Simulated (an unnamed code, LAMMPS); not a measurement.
## Finding the fault: liquid Al2O3 at 2400 K (210 atoms)

Program: the unnamed code. The cell: 84 Al and 126 O.

Input file input.yaml:

```yaml
crystal:
  lattice:
    - [13.4504, 0.0, 0.0]
    - [0.0, 13.4504, 0.0]
    - [0.0, 0.0, 13.4504]
  atoms:
    - { symbol: Al, position: [0.64976, 0.3928, 0.22662] }
    - { symbol: Al, position: [0.64997, 0.11769, 0.71219] }
    - { symbol: Al, position: [0.31376, 0.70862, 0.30561] }
    - { symbol: Al, position: [0.20394, 0.26838, 0.11676] }
    - { symbol: Al, position: [0.70573, 0.57011, 0.88272] }
    - { symbol: Al, position: [0.90584, 0.23642, 0.07167] }
    - { symbol: Al, position: [0.18677, 0.44508, 0.60456] }
    - { symbol: Al, position: [0.93804, 0.99586, 0.12281] }
    - { symbol: Al, position: [0.87339, 0.08217, 0.85175] }
    - { symbol: Al, position: [0.34147, 0.6749, 0.76361] }
    - { symbol: Al, position: [0.32437, 0.06934, 0.87413] }
    - { symbol: Al, position: [0.10107, 0.74802, 0.76215] }
    - { symbol: Al, position: [0.51763, 0.88634, 0.3611] }
    - { symbol: Al, position: [0.60773, 0.34156, 0.69347] }
    - { symbol: Al, position: [0.64841, 0.93105, 0.98723] }
    - { symbol: Al, position: [0.3431, 0.89062, 0.7359] }
    - { symbol: Al, position: [0.68624, 0.74054, 0.29475] }
    - { symbol: Al, position: [0.15634, 0.28722, 0.48433] }
    [... 186 atom lines left out ...]
    - { symbol: O, position: [0.83496, 0.58976, 0.8224] }
    - { symbol: O, position: [0.0269, 0.50822, 0.89869] }
    - { symbol: O, position: [0.67366, 0.21127, 0.62266] }
    - { symbol: O, position: [0.05671, 0.3138, 0.57594] }
    - { symbol: O, position: [0.36727, 0.6193, 0.21771] }
    - { symbol: O, position: [0.64146, 0.43895, 0.09141] }
kpoints:
  mp_grid: { grid: [1, 1, 1] }
hamiltonian:
  xc: pbe
scf:
  occupations: { method: fermi_dirac, width: 0.207 }
  eigensolver: { kind: { support_functions: { accuracy: medium, spacing: 0.6 } } }
  max_iter: 50
output:
  forces: true
```

The run is started by

```
> dft run input.yaml --threads 10 --pin off --max-ram 102400MiB --backend cuda --events-out ev --progress --plain --runs-dir out
```

Numbers of over 12 decimals in the logs are rounded to 6 here.

What it wrote:

```text
Warning: scf.eigensolver.kind.support_functions: disabling space-group detection — the functions' gradient is summed over unrotated k-points, so no spatial operation reduces the k-mesh or symmetrises the density; time reversal is kept, so that k and −k are solved as one point where they differ and the mesh holds both, and exact exchange and, on two spinor components, a DFT+U term hold to it where the run has them: [...]
Warning: basis.ecutwfc = 464 eV, auto-derived: no grid that the accuracy of the support functions lays serves the files at the lower one that their records recommend; a deck with other species or settings can derive another value
settings of this run that can trade accuracy for cost: scf.eigensolver.kind.support_functions [...]
band count auto-derived: 640 (N_el = 1008.0; filled up to band 504; 605 by the electrons, moments and atoms)
Engine: dft, x86_64-unknown-linux-gnu
Pseudopotentials: kind: paw
Pseudopotential: Al, paw, valence charge 3, recommended cutoff 420 eV (normal), Al.paw
Pseudopotential: O, paw, valence charge 6, recommended cutoff 420 eV (normal), O.paw
Functional definition: PBE
  parameter kappa = 0.804
  parameter beta = 0.066725
  exchange = pbe_x(kappa = kappa, mu = beta*pi^2/3)
  correlation = pbe_c(beta = beta)
device memory: the entry about to start is reckoned to put 3.0 GiB on a device that reports 78.6 GiB free
GPU FFT provider: cuFFT
GPU libraries: cuBLAS 13.8.2, cuFFT 12.4.0, cuSOLVER 12.3.4
Crystal: 210 atoms, lattice volume = 2433.356 Å³
Basis set: ecut = 464 eV, 55467 PW (Γ), exchange–correlation on 192×192×192 points (8 copies of the dense FFT grid, shifted against one another)
Bands: 640, of which v1, the nominal top of the filled ones, is band 504 counted from 1 (503 counted from 0)
Symmetry: 1 space group operations
k-points: 1
Non-local potential: Al, projectors of the file, l = 0: 2, l = 1: 2, l = 2: 1
Non-local potential: O, projectors of the file, l = 0: 2, l = 1: 2, l = 2: 1
PAW form: soft (Blöchl's): semilocal exchange-correlation on the pseudo side does not see the compensation charge
PAW one-centre angular grid: Al, 110 points (default); XC on 64 Gauss nodes
PAW one-centre angular grid: O, 110 points (default); XC on 64 Gauss nodes
Initial density: superposition of atomic densities (chi_scale 0.1, normalization cell, long waves kept (reshape's long-wave potential 0.11 eV rms))
Initial wavefunctions: pseudopotential atomic-orbital guess
GPU buffer pool allocated for 884736 grid points (all kernels)
Eigensolver: Support functions (medium, 24×24×24 points, laid for a spacing of at most 0.600000 Å, radius 3.526507 Å, 2 species' potentials softened for the grid, 2 wholly corrected for its errors in the mean over positions, 2 with the egg-box correction, energy correction by stochastic trace)
Functional: x = pbe(κ = 0.804, μ = 0.219515), c = pbe(β = 0.066725)
SCF iter   1: F=—  HF=-113654.012733 eV  |F-HF|=—  |Δ(HF+E_count)|=         —  Δρ=2.62e-1  dr2=6.58e2  ethr=1.00e-1
preconditioner: auto → Resta (q_TF=auto, 2.356 Å⁻¹)  ε∞=7.2  [insulator: Δε(μ)=1.292 eV  Ē_g=12.552 eV  σ=0.207 eV  W_gap=0.57  n_scr=514 (ndim 8)  ℏωp=22.2 eV  f_vac=0.006  D(μ)=7.36/eV (n_scr^D=18)  ε∞_Penn≈4.1]
SCF iter   2: F=—  HF=-113868.108120 eV  |F-HF|=—  |Δ(HF+E_count)|=    2.14e2  Δρ=7.71e-2  dr2=9.28e1  ethr=6.53e-2
SCF iter   3: F=—  HF=-113869.396597 eV  |F-HF|=—  |Δ(HF+E_count)|=    1.29e0  Δρ=2.54e-2  dr2=1.29e1  ethr=9.21e-3  κ⁻¹=1.0e0(r=1)
SCF iter   4: F=—  HF=-113871.514117 eV  |F-HF|=—  |Δ(HF+E_count)|=    2.12e0  Δρ=5.98e-3  dr2=1.11e0  ethr=1.28e-3  κ⁻¹=3.3e-2(r=2)
SCF iter   5: F=—  HF=-113874.141851 eV  |F-HF|=—  |Δ(HF+E_count)|=    2.63e0  Δρ=2.71e-3  dr2=2.45e-1  ethr=1.11e-4  κ⁻¹=3.3e-2(r=2)
SCF iter   6: F=—  HF=-113874.821476 eV  |F-HF|=—  |Δ(HF+E_count)|=   6.80e-1  Δρ=1.16e-3  dr2=9.27e-2  ethr=2.43e-5  κ⁻¹=1.2e-3(r=3)
SCF iter   7: F=—  HF=-113875.192716 eV  |F-HF|=—  |Δ(HF+E_count)|=   3.71e-1  Δρ=7.46e-4  dr2=3.76e-2  ethr=9.20e-6  κ⁻¹=4.1e-4(r=4)
SCF iter   8: F=—  HF=-113875.316641 eV  |F-HF|=—  |Δ(HF+E_count)|=   1.24e-1  Δρ=4.88e-4  dr2=2.76e-2  ethr=3.73e-6  κ⁻¹=1.1e-4(r=5)
SCF iter   9: F=—  HF=-113875.376217 eV  |F-HF|=—  |Δ(HF+E_count)|=   5.96e-2  Δρ=3.34e-4  dr2=1.39e-2  ethr=2.74e-6  κ⁻¹=2.1e-5(r=6)
SCF iter  10: F=—  HF=-113875.412568 eV  |F-HF|=—  |Δ(HF+E_count)|=   3.64e-2  Δρ=2.54e-4  dr2=8.02e-3  ethr=1.38e-6  κ⁻¹=5.6e-6(r=7)
SCF iter  11: F=—  HF=-113875.437307 eV  |F-HF|=—  |Δ(HF+E_count)|=   2.47e-2  Δρ=1.58e-4  dr2=2.45e-3  ethr=7.95e-7  κ⁻¹=3.3e-5(r=7)
SCF iter  12: F=—  HF=-113875.456425 eV  |F-HF|=—  |Δ(HF+E_count)|=   1.91e-2  Δρ=9.01e-5  dr2=7.27e-4  ethr=2.43e-7  κ⁻¹=7.1e-4(r=7)
SCF iter  13: F=—  HF=-113875.471727 eV  |F-HF|=—  |Δ(HF+E_count)|=   1.53e-2  Δρ=4.85e-5  dr2=2.14e-4  ethr=7.21e-8  κ⁻¹=3.8e-4(r=7)
SCF iter  14: F=—  HF=-113875.484243 eV  |F-HF|=—  |Δ(HF+E_count)|=   1.25e-2  Δρ=2.97e-5  dr2=9.43e-5  ethr=2.12e-8  κ⁻¹=3.1e-4(r=7)
SCF iter  15: F=—  HF=-113875.494761 eV  |F-HF|=—  |Δ(HF+E_count)|=   1.05e-2  Δρ=1.90e-5  dr2=3.97e-5  ethr=9.36e-9  κ⁻¹=1.7e-4(r=7)
SCF iter  16: F=—  HF=-113875.503794 eV  |F-HF|=—  |Δ(HF+E_count)|=   9.03e-3  Δρ=1.20e-5  dr2=1.15e-5  ethr=3.94e-9  κ⁻¹=1.3e-4(r=7)
SCF iter  17: F=-113875.503791 eV  HF=-113875.503793 eV  |F-HF|=2.21e-6  |Δ(HF+E_count)|=   7.09e-7  Δρ=5.75e-6  dr2=3.26e-6  ethr=1.14e-9
SCF 1 converged in 17 iterations: F = -113875.732663 eV  dr2 = 3.26e-6
[...]
SCF converged after 17 iterations
Stability not checked: this state was not tested for a lower state beside it, because the mixer in use, unlike msr1, does not test its closes by its own steps (another_mixer; see scf.mixing.algorithm and scf.lower_state_search)
Free energy (F): -113875.732663 eV
Harris-Foulkes:  -113875.732666 eV  (|F-HF|=2.21e-6)
Internal energy: -113874.537690 eV  (E = F + TS)
E sigma→0 (E₀):  -113875.135177 eV
Entropy (-TS):   -1.194973 eV (-5.690 meV/atom)
Fermi energy:    6.964997 eV
--- Per-component energies (eV) ---
  E_band       = -2639.087275
  E_kinetic    = 28180.877368
  E_local      = -50012.359646  (includes V_loc(G=0)·N_el)
  E_nonlocal   = 1851.957987
  E_softening  = 9.329118  (part of E_nonlocal)
  E_grid_corr  = -871.472893  (part of E_nonlocal)
  E_hartree    = 17937.544542
  E_xc         = -14503.159274
  E_vxc        = -16718.782093  (∫ρ·V_xc dr)
  E_paw        = -56615.798475  (= ΣΔE_a)
  E_vpaw       = -1815.923523  (= ΣTr[D̂ρ^β])
  E_aug_tail   = 0.049996  (compensation charges beyond the density's cutoff)
  E_ewald      = -40713.421315
  E_smearing   = -1.194973  (= −TS)
  E_closure    = 0.000000  (closes the sum)
  E_support_correction = -0.228873  (second-order, or where that is not computed along the SCF)
  E_support_correction_error = 3.3e-3  (of E_support_correction; not in F)
  Σ components = -113875.732663   (vs F -113875.732663, Δ=0.00e0)
--- Forces (eV/Å), atoms counted from 1 ---
  atom   1  Al    -8.96877966     3.37990367    -9.66195638
  atom   2  Al    -0.78600291     0.25642032     4.00615264
  atom   3  Al     1.76555214    -3.04166846     3.89191826
  atom   4  Al    -7.62575247     5.77514870    -1.01936631
  atom   5  Al     0.94196683    -0.98754028    -1.82970231
  atom   6  Al     4.68419549     1.26247640    -3.17844813
  atom   7  Al     3.02984064     3.22077949    -1.31131683
  atom   8  Al    -0.66562108     1.35530813    -0.03458978
  atom   9  Al    -6.54390870     3.56580562    -2.06797499
  atom  10  Al    -5.45812994     1.98916890    -2.53967800
  atom  11  Al    -1.69112917     0.96143972     6.40011455
  atom  12  Al     3.06929474     2.26803106     0.67555924
  atom  13  Al    -0.13893073    -2.80194953     2.44245464
  atom  14  Al     0.45347144    -3.57794611    -1.36803698
[...]
atom 209  O     -8.27690142    -7.59894064    22.98049737
  atom 210  O     10.11075697    -4.44657328     4.48641691
  max |Σ_I F_I| component: 1.61e2 eV/Å
--- Band table (eV) ---
  k-point 0: bands = ["-19.5099", "-19.3272", "-19.1016", "-18.7592", [... 502 levels ...], "8.3804", "8.5564", "8.6075", "8.7400", "8.9132", "8.9831", "9.2285", "9.2914", "9.3219", "9.3399", "9.5449", "9.6151"]
  guard bands above this table: 122 of the run's 640 bands (output.publish_guard_bands: true publishes all)
```

Elapsed: 4.5 s, on 1 × NVIDIA H100 80GB HBM3 with 10 threads of AMD EPYC 7R13 (Zen 3), shared host; peak memory 1.2 GiB.

Against a sound run (Kohn-Sham DFT, PBE, PAW (set soft_2), plane waves):

- r.m.s. difference of force components: 9469 meV/Å
- longest difference of force vectors: 30440 meV/Å
- force difference over r.m.s. force: 371.4 %
- energy difference: 14070 meV/atom

**Question.** What is wrong with this input, and how is it mended?

A grid far too coarse: support_functions.accuracy = "medium" and support_functions.spacing = 0.6.

The fix is to leave the spacing at the level's default.

The run converged all the same, so the exit status doesn't show the fault.

[Logs are printed without paths, hosts, clocks, repeated set-up lines and the standing remarks that a program may print on its own settings, such as how far it seeks lower states.]

[Hosts, paths, dates, database ids (printed as entryN), source tags and the programs' standing remarks are cut or masked in the printed files.]
